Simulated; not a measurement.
# From LDA to G0W0: CdF2 (fluorite (111) film, 3 layers), part 2 of 2

Wanted: the gap of CdF2 (fluorite (111) film, 3 layers) with a many-body correction, and the time that it takes.

LDA, then G0W0 on it, plane waves, PAW. Known limits of the many-body steps: finite bands, screening cutoff and k mesh; no spin-orbit coupling in G0W0; d shells not analysed; screening cutoff under 40 eV in some runs.

So far. Step 3 (Bands along the symmetry lines): Over mesh and path the gap is 3.123 eV, from k = (0.233, 0.233, 0.000) to k = Γ. The least direct gap found is 3.416 eV, at k = Γ. On the 6×6×1 mesh alone the same run gives 3.129 eV, so that mesh misses an edge of LDA: 3.129 − 3.123 = +0.006 eV. The program's warnings for this run: xc potential rough in thin density.

**4. G0W0 on the 6×6×1 mesh**

G0W0 replaces the xc potential by a self-energy built once from the orbitals of the start. Levels are corrected in the window of bands that the input names, at points of the mesh.

This step: G0W0 on LDA, plane waves, PAW.

Contents of input.yaml:

```yaml
crystal:
  lattice:
    - [3.809891337, 0.0, 0.0]
    - [-1.9049456685, 3.2994626835, 0.0]
    - [0.0, 0.0, 38.0]
  atoms:
    - { symbol: F, position: [0.6666666667, 0.3333333333, 0.5595581677] }
    - { symbol: Cd, position: [0.0, 0.0, 0.5787404475] }
    - { symbol: F, position: [0.3333333333, 0.6666666667, 0.5976911257] }
    - { symbol: F, position: [0.3333333333, 0.6666666667, 0.4807942624] }
    - { symbol: Cd, position: [0.6666666667, 0.3333333333, 0.5] }
    - { symbol: F, position: [0.0, 0.0, 0.5192057376] }
    - { symbol: F, position: [0.0, 0.0, 0.4023088743] }
    - { symbol: Cd, position: [0.3333333333, 0.6666666667, 0.4212595525] }
    - { symbol: F, position: [0.6666666667, 0.3333333333, 0.4404418323] }
  periodic: [true, true, false]
kpoints:
  mp_grid: { grid: [6, 6, 1] }
hamiltonian:
  xc: lda
scf:
  occupations: { method: fixed }
  convergence: { dr2_threshold: 1.0e-10 }
gw:
  n_empty_bands: 568
  ecut_chi: 65.0
  qp_bands: [v3, c3]
  qp_kpoints: band_edges
  screening: { model: contour_deformation }
```

Launch:

```sh
$ dft run input.yaml --threads 8 --pin off --max-ram 17510MiB --backend cpu --events-out ev --progress --plain --runs-dir out
```

Numbers of over 12 decimals in the logs are rounded to 6 here.

The log of the run:

```text
[...]
Crystal: 9 atoms, lattice volume = 477.683 Å³
Basis set: ecut = 420 eV, 9343 PW (Γ)
Bands: 62, of which v1, the nominal top of the filled ones, is band 51 counted from 1 (50 counted from 0)
Symmetry: 12 space group operations
[...]
k-points: 7 of 36
[...]
SCF iter   1: F=—  HF=-29118.211823 eV  |F-HF|=—  |Δ(HF+E_count)|=         —  Δρ=1.08e-2  dr2=4.01e-1  ethr=1.77e-3  ⟨swp⟩=7.1  Hψ=1842  notcnv=0  defer=63
[...]
SCF iter  11: F=-29118.089818 eV  HF=-29118.089818 eV  |F-HF|=2.40e-10  |Δ(HF+E_count)|=  1.75e-10  Δρ=1.77e-7  dr2=9.15e-11  ethr=1.00e-12  ⟨swp⟩=22.7  Hψ=2783  notcnv=0
SCF 1 converged in 11 iterations: F = -29118.089818 eV  dr2 = 9.15e-11
[...]
G₀W₀ screening: q 1/7
[... further progress lines ...]
SCF converged after 11 iterations
Free energy (F): -29118.089818 eV
[...]
Internal energy: -29118.089818 eV  (E = F + TS)
E sigma→0 (E₀):  -29118.089818 eV
Fermi energy:    -8.354596 eV
[...]
--- Band table (eV; the first three rows and the last of 7) ---
  k-point 0: bands = [... 47 lower, -8.6596, -8.6596, -8.6417, -8.6417, -5.2256, -4.4141, -2.7073, -0.4620 (-0.4632°), ... 7 higher]
  k-point 1: bands = [... 47 lower, -8.7303, -8.6692, -8.5929, -8.5756, -4.4118, -3.8166, -2.3332, -0.1167 (-0.1176°), ... 7 higher]
  k-point 2: bands = [... 47 lower, -8.6293, -8.6130, -8.4710, -8.4412, -2.7762, -2.4884, -1.4057, 0.7772 (0.7770°), ... 7 higher]
  k-point 6: bands = [... 47 lower, -8.7466, -8.5784, -8.5784, -8.3983, -1.3162, -1.3162, -0.5323, 1.7069, ... 7 higher]
  ° read free of the cell's end (the report's vacuum.weakly_bound_levels)
  °? not known for the slab's own: over its row's bound_up_to_ev there, or no deeper under its free states than its continued_xc_part_ev in size
--- G₀W₀: contour deformation, 6 samples at zero and on the imaginary axis and 3 off it, 36 q-points, 568 empty bands' worth ---
  eigenvalues of the whole cell's RPA ε∞ on this k-mesh (on a slab, of 1 + 4πα/V) = 1.1552, 1.4972, 1.4972; static W/v taken at q = 0 is 0.759442
  bands read: the sum over 619 bands ends inside a degenerate multiplet in 1 slot, whose members it reads at an even weight; the widest, k=6: bands 619 to 620 (counted from 1) at 1/2 each
  gw.qp_kpoints: band_edges: 7 of 7 stored k-points solved, in 1 pass; an edge of the gap read off the rows below is read off those points alone
  `?` marks the rows in doubt; gw_qp.tsv's column doubts and the gw_qp event give each row's grounds
    ik  band        ε_KS         Σx   Σc(E_QP)       V_xc       Z   E_QP_lin       E_QP  E_QP is
     0    49     -8.6596   -34.1602     5.4090   -27.0758  0.7713   -10.3933   -10.3350  root
     0    50     -8.6417   -34.3035     5.4045   -27.2180  0.7722   -10.3810   -10.3228  root
     0    51     -8.6417   -34.3035     5.4045   -27.2180  0.7722   -10.3810   -10.3228  root
     0    52     -5.2256    -9.3427    -3.2219   -14.2061  0.8613    -3.5603    -3.5842  root
     0    53     -4.4141    -9.5368    -2.9841   -14.2482  0.8546    -2.6557    -2.6868  root
     0    54     -2.7073   -10.8211    -3.0042   -15.6489  0.8448    -0.8394    -0.8837  root
     1    49     -8.6692   -33.6030     5.5403   -26.4397  0.7694   -10.3453   -10.2923  root
     1    50     -8.5929   -33.6448     5.4408   -26.5772  0.7694   -10.2734   -10.2196  root
     1    51     -8.5756   -33.7868     5.4419   -26.7126  0.7700   -10.2618   -10.2079  root
     1    52     -4.4118   -10.8097    -3.0063   -15.5332  0.8512    -2.6660    -2.6946  root
     1    53     -3.8166   -10.1071    -2.9863   -14.8918  0.8486    -1.9802    -2.0181  root
     1    54     -2.3332   -10.7530    -3.1343   -15.7660  0.8425    -0.4059    -0.4545  root
     2    49     -8.6130   -33.2656     5.6028   -26.0903  0.7712   -10.2323   -10.1855  root
     2    50     -8.4710   -33.3793     5.4674   -26.3228  0.7685   -10.1100   -10.0601  root
     2    51     -8.4412   -33.3871     5.4917   -26.3176  0.7690   -10.0673   -10.0190  root
     2    52     -2.7762   -11.8107    -3.1430   -16.9025  0.8364    -0.7733    -0.8274  root
     2    53     -2.4884   -10.8653    -3.1934   -16.0453  0.8352    -0.4388    -0.5018  root
     2    54     -1.4057   -11.1003    -3.4944   -16.6482  0.8339     0.7103     0.6479  root
     3    49     -8.5354   -33.3901     5.5991   -26.1901  0.7716   -10.1853   -10.1363  root
     3    50     -8.4130   -33.3752     5.4741   -26.3217  0.7686   -10.0412    -9.9924  root
     3    51     -8.3738   -33.3530     5.5085   -26.2825  0.7693    -9.9822    -9.9357  root
     3    52     -1.6180   -11.8066    -3.4864   -17.4746  0.8222     0.6540     0.5636  root
     3    53     -1.6090   -11.6176    -3.5006   -17.2957  0.8225     0.6599     0.5685  root
     3    54     -0.8196   -12.3272    -3.8330   -18.4025  0.8285     1.5054     1.4228  root
     4    49     -8.7419   -33.7471     5.6466   -26.4140  0.7706   -10.4869   -10.4284  root
     4    50     -8.5468   -33.2378     5.5247   -26.1042  0.7672   -10.2083   -10.1557  root
     4    51     -8.4362   -33.5707     5.5507   -26.4464  0.7722   -10.0558   -10.0098  root
     4    52     -3.2252   -11.7369    -3.0538   -16.6695  0.8402    -1.3005    -1.3464  root
     4    53     -2.8579   -10.7284    -3.1038   -15.7614  0.8390    -0.8740    -0.9287  root
     4    54     -1.6658   -10.9425    -3.3751   -16.3107  0.8367     0.3874     0.3274  root
     5    49     -8.6031   -33.3095     5.6613   -26.0669  0.7707   -10.2317   -10.1845  root
     5    50     -8.5486   -32.7531     5.6646   -25.4586  0.7617   -10.2357   -10.1785  root
     5    51     -8.3546   -33.5241     5.5437   -26.4226  0.7720    -9.9570    -9.9124  root
     5    52     -1.8101   -11.8817    -3.4128   -17.4210  0.8257     0.3971     0.3164  root
     5    53     -1.6941   -11.3709    -3.4522   -16.9672  0.8245     0.5365     0.4500  root
     5    54     -0.8201   -12.0871    -3.8018   -18.1150  0.8275     1.4923     1.4059  root
     6    49     -8.5784   -32.4910     5.8888   -24.9604  0.7577   -10.2795   -10.2201  root
     6    50     -8.5784   -32.4910     5.8888   -24.9604  0.7577   -10.2795   -10.2201  root
     6    51     -8.3983   -33.6875     5.5126   -26.6024  0.7735   -10.0164    -9.9709  root
     6    52     -1.3162   -11.5838    -3.6301   -17.4455  0.8193     1.0181     0.9154  root ?
     6    53     -1.3162   -11.5838    -3.6301   -17.4455  0.8193     1.0181     0.9154  root ?
     6    54     -0.5323   -12.8523    -3.9605   -19.1506  0.8249     1.8969     1.8055  root
```

The job ended after 5.7 min (8 threads of Arm Neoverse V1, shared host; peak memory 7.6 GiB).

This step gave:

| Property | Result |
| --- | --- |
| bands summed | 619 |
| plane waves in the screening matrix | 619 |
| q-points in the mesh | 36 |
| G0W0 gap over the corrected points | 6.328 eV |
| k of the valence top | 0.1667, 0.3333, 0 |
| k of the conduction bottom | 0, 0, 0 |
| starting gap on the mesh | 3.129 eV |
| Z at the valence top | 0.7720 |
| Z at the conduction bottom | 0.8613 |
| least direct G0W0 gap over the corrected points | 6.739 eV |

Over all 7 irreducible mesh points the G0W0 gap is 6.328 eV, from k = (0.167, 0.333, 0.000) to k = Γ. The LDA gap of this run on the mesh is 3.129 eV. The two states that bound the G0W0 gap lie that far apart at the start, so the correction of the gap is 6.328 − 3.129 = +3.199 eV. The program marks 2 of the 42 corrected levels as in doubt (energies apart), neither edge state among them.

Labels follow the order of the start: v1 is the top filled band, c1 the lowest empty one; levels that stay degenerate share a row, the window can cut a multiplet, doubted levels are not marked in this list, bands outside the window were not corrected, and the list may be a part of the corrected levels. Levels before and after the correction, in eV, zero at the valence-band top of each column:

|  | conduction bottom | valence top |
| --- | --- | --- |
| Kohn-Sham | 3.13 | 0.00 |
| G0W0 | 6.33 | 0.00 |

|  | level | occupation | energy (eV) |
| --- | --- | --- | --- |
| Kohn-Sham | Γ v3 | 2 | -0.305 |
| Kohn-Sham | Γ v2-v1 | 2 | -0.287 |
| Kohn-Sham | Γ c1 | 0 | 3.129 |
| Kohn-Sham | Γ c2 | 0 | 3.940 |
| Kohn-Sham | Γ c3 | 0 | 5.647 |
| Kohn-Sham | (0.167 0.333 0) v3 | 2 | -0.249 |
| Kohn-Sham | (0.167 0.333 0) v2 | 2 | -0.194 |
| Kohn-Sham | (0.167 0.333 0) v1 | 2 | 0.000 |
| Kohn-Sham | (0.167 0.333 0) c1 | 0 | 6.544 |
| Kohn-Sham | (0.167 0.333 0) c2 | 0 | 6.660 |
| Kohn-Sham | (0.167 0.333 0) c3 | 0 | 7.535 |
| G0W0 | Γ v3 | 2 | -0.423 |
| G0W0 | Γ v2-v1 | 2 | -0.410 |
| G0W0 | Γ c1 | 0 | 6.328 |
| G0W0 | Γ c2 | 0 | 7.226 |
| G0W0 | Γ c3 | 0 | 9.029 |
| G0W0 | (0.167 0.333 0) v3 | 2 | -0.272 |
| G0W0 | (0.167 0.333 0) v2 | 2 | -0.266 |
| G0W0 | (0.167 0.333 0) v1 | 2 | 0.000 |
| G0W0 | (0.167 0.333 0) c1 | 0 | 10.229 |
| G0W0 | (0.167 0.333 0) c2 | 0 | 10.362 |
| G0W0 | (0.167 0.333 0) c3 | 0 | 11.318 |

The parts of the quasiparticle energy for the two states that bound the G0W0 gap, in eV on the run's own scale (QP = start + Σx + Σc − Vxc, with Σc at the quasiparticle energy):

| edge | k | band | start | Σx | Σc | Vxc | Z | QP |
| --- | --- | --- | --- | --- | --- | --- | --- | --- |
| valence top | (0.167, 0.333, 0.000) | 51 | −8.355 | −33.524 | 5.544 | −26.423 | 0.772 | −9.912 |
| conduction bottom | Γ | 52 | −5.226 | −9.343 | −3.222 | −14.206 | 0.861 | −3.584 |

**5. Spin-orbit coupling**

This run has two-component orbitals with spin-orbit coupling.

This step: DFT, LDA with spin-orbit coupling, plane waves, PAW.

input.yaml, the sections that differ from step 4:

```yaml
kpoints:
  mp_grid: { grid: [6, 6, 1] }
  band_path:
    path:
      - [0.0, 0.0, 0.0]
      - [0.5, 0.0, 0.0]
      - [0.3333333333, 0.3333333333, 0.0]
      - [0.2333333333, 0.2333333333, 0.0]
    npoints: 1
scf:
  occupations: { method: fixed }
  n_extra_bands: 14
magnetization:
  noncollinear: true
  spin_orbit: true
output:
  eigenvalues: true
  forces: true
  stress: true
# crystal, hamiltonian: as in step 4
# gw: removed
```

The log of the run:

```text
[...]
non-collinear run that drives no moment, with spin-orbit: no starting moment large enough to seed its density (crystal.atoms[].spin), no starting occupations that ask for one, no magnetisation constraint and no magnetic field, so the semilocal B_xc is pinned to zero
Crystal: 9 atoms, lattice volume = 477.683 Å³
Basis set: ecut = 420 eV, 9343 PW (Γ)
Bands: 116, of which v1, the nominal top of the filled ones, is band 102 counted from 1 (101 counted from 0)
Symmetry: 12 space group operations + 12 with time reversal
[...]
k-points: 7 of 36
Projection manifold: j_resolved (fully-relativistic pseudo-atomic orbitals)
[...]
SCF iter   1: F=—  HF=-29130.411273 eV  |F-HF|=—  |Δ(HF+E_count)|=         —  Δρ=5.32e-2  dr2=1.39e1  dr2_m=0.00e0 (ungated)  ethr=3.10e-3  |M|=0.00e0 ∫|m|=0.00e0 μB  |m|>n=0.0e0 m-floor=0.0e0 τ_xc=0.0e0  β_m=0.30  ⟨swp⟩=7.3  Hψ=1805  notcnv=0  defer=70
[...]
spin=Noncollinear: Resta preconditioning applied to the charge; magnetization (m_x, m_y, m_z) channels mix plain (no charge-response kernel on spin).
SCF iter   2: F=—  HF=-29126.561900 eV  |F-HF|=—  |Δ(HF+E_count)|=    3.85e0  Δρ=1.76e-2  dr2=1.72e0  dr2_m=0.00e0 (ungated)  ethr=3.10e-3  |M|=0.00e0 ∫|m|=0.00e0 μB  |m|>n=0.0e0 m-floor=0.0e0 τ_xc=0.0e0  β_m=0.36  ⟨swp⟩=3.3  Hψ=893  notcnv=0  defer=70
[...]
site 6: m = (+0.0000, +0.0000, +0.0000) μB, |m| = 0.0000 μB  (R = 0.95 Å)
  site 7: m = (+0.0000, +0.0000, +0.0000) μB, |m| = 0.0000 μB  (R = 0.93 Å)
  site 8: m = (+0.0000, +0.0000, +0.0000) μB, |m| = 0.0000 μB  (R = 0.93 Å)
Free energy (F): -29125.888103 eV
[...]
Internal energy: -29125.888103 eV  (E = F + TS)
E sigma→0 (E₀):  -29125.888103 eV
Fermi energy:    -8.350005 eV
[...]
--- Forces (eV/Å), atoms counted from 1 ---
  atom   1  F      0.00000000     0.00000000     0.00604644
  atom   2  Cd     0.00000000    -0.00000000    -0.01830090
  atom   3  F     -0.00000000    -0.00000000     0.00877046
  atom   4  F     -0.00000000     0.00000000    -0.00325359
  atom   5  Cd     0.00000000     0.00000000     0.00000000
  atom   6  F      0.00000000    -0.00000000     0.00325359
  atom   7  F      0.00000000     0.00000000    -0.00877046
  atom   8  Cd     0.00000000     0.00000000     0.01830090
  atom   9  F      0.00000000    -0.00000000    -0.00604644
  max |Σ_I F_I| component: 4.05e-18 eV/Å
--- 2D stress c σ (N/m, compression-positive) ---
       -6.894109      -0.000000       0.000000
        0.000000      -6.894109       0.000000
        0.000000       0.000000       0.000000
  P = ½ c Tr σ = -6.8941 N/m
--- Band table (eV; the first three rows and the last of 7) ---
  k-point 0: bands = [... 98 lower, -8.5973, -8.5973, -8.5806, -8.5806, -5.2266, -5.2266, -4.4159, -4.4159, ... 10 higher]
  k-point 1: bands = [... 98 lower, -8.5730, -8.5730, -8.5595, -8.5595, -4.4134, -4.4134, -3.8185, -3.8185, ... 10 higher]
  k-point 2: bands = [... 98 lower, -8.4644, -8.4644, -8.4332, -8.4332, -2.7786, -2.7786, -2.4902, -2.4902, ... 10 higher]
  k-point 6: bands = [... 98 lower, -8.5653, -8.5653, -8.3929, -8.3929, -1.3206, -1.3206, -1.3147, -1.3147, ... 10 higher]
  ° read free of the cell's end (the report's vacuum.weakly_bound_levels)
[...]
[key lines of the parts left out:]
SCF converged after 10 iterations
Magnetization: |M| = 0.0000 μB,  M = (+0.0000, +0.0000, +0.0000) μB
```

Elapsed: 30 s, on 8 threads; peak memory 3.8 GiB; 3.9 min of CPU time.

Numbers from this step:

- gap: 3.118 eV
- valence top at: k = (0.233, 0.233, 0.000)
- conduction bottom at: Γ
- least direct gap: 3.354 eV
- cell height: 38 Å
- thickness between outer atoms: 7.425 Å
- ionisation potential (top face): 8.344 eV
- electron affinity (top face): 5.226 eV

Over mesh and listed points the gap is 3.118 eV, from k = (0.233, 0.233, 0.000) to k = Γ. The least direct gap found is 3.354 eV, at k = Γ. On the 6×6×1 mesh alone the same run gives 3.123 eV, so that mesh misses an edge of LDA+SOC: 3.123 − 3.118 = +0.005 eV. LDA+SOC against LDA: 3.118 − 3.123 = −0.005 eV, with the same mesh, set of files (read in its fully relativistic form for the spin-orbit run) and cutoff, and both edges at the same k points. The spin-orbit run sees mesh and listed points alone, so its gap is an upper bound: the coupling can move an edge off these points, and the change over the zone, its sign included where it is small, is not known.

**6. Side by side**

Each gap is the least one over the points named; times are wall times on shared hosts, not benchmarks. A G0W0 time includes the run's own self-consistent start. Runs with listed points see these and the mesh alone, so an edge that moves elsewhere is missed. Rows marked * are further runs, not shown as steps, whose inputs differ from the G0W0 step on the same start in the columns given; solver thresholds can differ too.

| level | mesh | files, cutoff | bands summed, screening | points | gap (eV) | valence top | conduction bottom | least direct gap (eV) | time |
| --- | --- | --- | --- | --- | --- | --- | --- | --- | --- |
| LDA | 6×6×1 | soft_2 PAW, 420 eV | - | mesh and path | 3.123 | (0.233, 0.233, 0.000) | Γ | 3.416 | 6 s |
| LDA+SOC | 6×6×1 | soft_2 PAW, 420 eV | - | mesh and listed points | 3.118 | (0.233, 0.233, 0.000) | Γ | 3.354 | 30 s |
| G0W0@LDA* | 6×6×1 | soft_2 PAW, 420 eV | 285, 36 eV | all 7 irreducible mesh points | 6.978 | (0.167, 0.333, 0.000) | Γ | 7.325 | 79 s |
| G0W0@LDA | 6×6×1 | soft_2 PAW, 420 eV | 619, 65 eV | all 7 irreducible mesh points | 6.328 | (0.167, 0.333, 0.000) | Γ | 6.739 | 5.7 min |

**7. Summary of results**

```json
{
 "LDA gap over mesh and path": "3.123 eV, from k = (0.233, 0.233, 0.000) to k = Γ",
 "G0W0@LDA gap over all 7 irreducible mesh points": "6.328 eV, from k = (0.167, 0.333, 0.000) to k = Γ",
 "LDA+SOC gap over mesh and listed points": "3.118 eV",
 "GW settings": "6×6×1 mesh, 568 empty bands, screening to 65 eV",
 "known limits": "finite bands, screening cutoff and k mesh; no spin-orbit coupling in G0W0; d shells not analysed; screening cutoff under 40 eV in some runs"
}
```

**Reading.** Over all 7 irreducible mesh points the G0W0 gap is 6.328 eV, from k = (0.167, 0.333, 0.000) to k = Γ. The LDA gap of this run on the mesh is 3.129 eV. The two states that bound the G0W0 gap lie that far apart at the start, so the correction of the gap is 6.328 − 3.129 = +3.199 eV. The valence state moves by −9.912 − (−8.355) = −1.557 eV and the conduction state by −3.584 − (−5.226) = +1.642 eV, on the run's own scale; with 285 bands the edge states move by −1.983 and +1.866 eV, so the split between the edges depends on the bands and cutoff. Over mesh and path, LDA puts the valence top at k = (0.233, 0.233, 0.000), where no G0W0 correction was computed. The G0W0 gap over the whole zone is therefore not known from this run; at its settings it can only be equal to or under the 6.328 eV found, and no correction is carried over from another point. For the start itself the gap is 3.123 eV over mesh and path and 3.129 eV on the mesh of the G0W0 run. From 285 bands and 36 eV to 619 bands and 65 eV the gap moves by 6.328 − 6.978 = −0.650 eV; bands and screening cutoff rise together, so their parts are not told apart. Two runs can't test a law of convergence, so the limit is not known. LDA+SOC against LDA: 3.118 − 3.123 = −0.005 eV, with the same mesh, set of files (read in its fully relativistic form for the spin-orbit run) and cutoff, and both edges at the same k points. The spin-orbit run sees mesh and listed points alone, so its gap is an upper bound: the coupling can move an edge off these points, and the change over the zone, its sign included where it is small, is not known. What spin-orbit coupling does to the G0W0 levels was not computed, so no sum with the G0W0 gap is formed. For the G0W0 step: the program marks 2 of the 42 corrected levels as in doubt (energies apart), neither edge state among them. The G0W0 runs are scalar-relativistic. One-shot GW is known to converge slowly in bands for compounds with shallow d shells. The cell holds Cd; the filling of the d shell and its place against the gap were not analysed here. No pair of G0W0 runs that differ in the mesh alone is shown (6×6×1 is a supercell whose nearest images lie 23 Å apart), so the error from the mesh is not known here. G0W0 is shown with one set of atomic data (soft_2 PAW), so the error from the files is not known here. A screening cutoff under 40 eV is crude: G0W0@LDA with 285 bands at 36 eV.

[Paths, hosts, dates, memory and timing lines, banners, echoed tables and standing remarks are left out of the program output.]

[Logs are printed without paths, hosts, clocks, repeated set-up lines and the standing remarks that a program may print on its own settings, such as how far it seeks lower states.]

[Runs of the session that timed out or met a known fault of the program may be left out.]

[Cells called generated may have been cut or substituted from an entry of the Crystallography Open Database or the Materials Project.]

[Hosts, paths, dates, database ids (printed as entryN), source tags and the programs' standing remarks are cut or masked in the printed files.]
